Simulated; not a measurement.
## A hypothetical structure for Li4Lu

Symmetry: I4/m, No. 87, tetragonal system. Conventional cell: a = 7.929 Å, b = 7.929 Å, c = 3.426 Å, α = 90.00°, β = 90.00°, γ = 90.00°. Lu has 12 Li at 3.25 to 3.30 Å and 2 Lu at 3.43 Å nearest. Nearest to Li lie 6 Li at 2.91 to 2.94 Å and 3 Lu at 3.25 to 3.30 Å. Farther neighbours are not listed.

```yaml
method: DFT, PBE, plane-wave PAW, files of the set soft_1, scalar-relativistic, no spin, cell and ions relaxed at zero pressure; PAW set soft_1 (and 1 further level or step)
program: unnamed code
settings_of_one_run: cutoff 420 eV, 7×7×7 k-mesh, Fermi-Dirac occupations, smearing width 0.05 eV, PAW set soft 1
cost: 2 runs, 80 s in all on 4 threads of Arm Neoverse N1, shared host (the runs of this entry)
notes: Bands cross the Fermi level, so it is a metal or semimetal at this level. The electron count is odd, which forces that without spin polarisation or a larger cell. Spin-orbit coupling is left out, which can matter for elements this heavy.
space_group_relaxed: I4/m
conventional_cell: a = 7.929, b = 7.929, c = 3.426 Å; α = 90.0°, β = 90.0°, γ = 90.0°
volume_per_atom: 21.54 Å³ (guess 18.81)
```

Li4Lu relaxes to I4/m with a = 7.929, b = 7.929 and c = 3.426 Å. The guessed volume was 13 % too small.

[Logs are printed without paths, hosts, clocks, repeated set-up lines and the standing remarks that a program may print on its own settings, such as how far it seeks lower states.]

[Hosts, paths, dates, database ids (printed as entryN), source tags and the programs' standing remarks are cut or masked in the printed files.]
